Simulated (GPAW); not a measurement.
## C chain with a Cl atom bridging one bond: current against bias, fitted and tested on a withheld row

System: C chain with a Cl atom bridging one bond, 12 C and 1 Cl in the cell. Cell as run: a = 9.000, b = 9.000, c = 15.560 Å, angles 90.0, 90.0, 90.0°, 13 atoms. From the study “A C chain with a Cl atom bridging one bond: transmission at several levels”.

Method: GPAW LCAO, PAW setups; Landauer transmission from Green's functions with principal layers (ASE), zero bias; GPAW LCAO, PAW setups; Landauer transmission from Green's functions with principal layers (ASE), zero bias (GPAW 26.7.0). Settings shared by all rows: DZP basis, PBE, grid spacing 0.2 Å, smearing width 0.1 eV, energies (-2, 2, 0.05) eV, broadening 0.0001 eV, 1×1×5 SCF mesh, 22 k-points along the leads, period 5.12 Å, temperature 500 K. The geometry was built from estimated bond lengths and not relaxed, so the numbers describe this model structure. The run had no spin polarisation, so a magnetic state, which chains and small molecules with open shells often have, wasn't tested. The currents use the zero-bias T(E) throughout, which holds only while the bias is small against the distance to the nearest feature.

Current through one cell, from the zero-bias transmission. not self-consistent under bias; the bias window is split evenly.

The table, with one value held back:

```
bias (V)  current (μA)
     0.1           5.6
     0.2          11.3
     0.5          28.1
       1          56.2
     1.5             ?
       2         112.1
```

Q: Fit the rows given and predict the current at bias = 1.5 V.

**Law.** With a transmission fixed at zero bias and a window split evenly, the current is odd in the bias: the first term is the conductance and the next ones follow the change of the transmission across the window. In symbols, I = c1 V + c3 V³ + c5 V⁵, with current in μA.

**Fit.** Least squares on 5 rows gives c1 = 56.254, c3 = -0.05842 and c5 = 0.001859.

```
bias (V)  computed     fit  computed − fit
     0.1       5.6    5.63           -0.03
     0.2      11.3   11.25            0.05
     0.5      28.1   28.12           -0.02
       1      56.2   56.20            0.00
       2     112.1  112.10            0.00
```

In this fit the linear term is a conductance of 0.726 G₀ (G₀ = 77.48 μS).

**Prediction.** At bias = 1.5 V the law predicts 84.20 μA. The computed value is 84.2 μA, within one unit of its last digit of the prediction. The row lies between fitted rows, so this is an interpolation. The miss is of the size of the rounding of the printed values.

Run time: 24 s on 1 thread of Intel Xeon Platinum 8488C (Sapphire Rapids), shared host (GPAW, transmission, PBE, LCAO, C12Cl, 13 atoms, k-mesh 1×1×5, basis dzp, transverse mesh 1×1).

[Logs are printed without paths, hosts, clocks, repeated set-up lines and the standing remarks that a program may print on its own settings, such as how far it seeks lower states.]

[Hosts, paths, dates, database ids (printed as entryN), source tags and the programs' standing remarks are cut or masked in the printed files.]
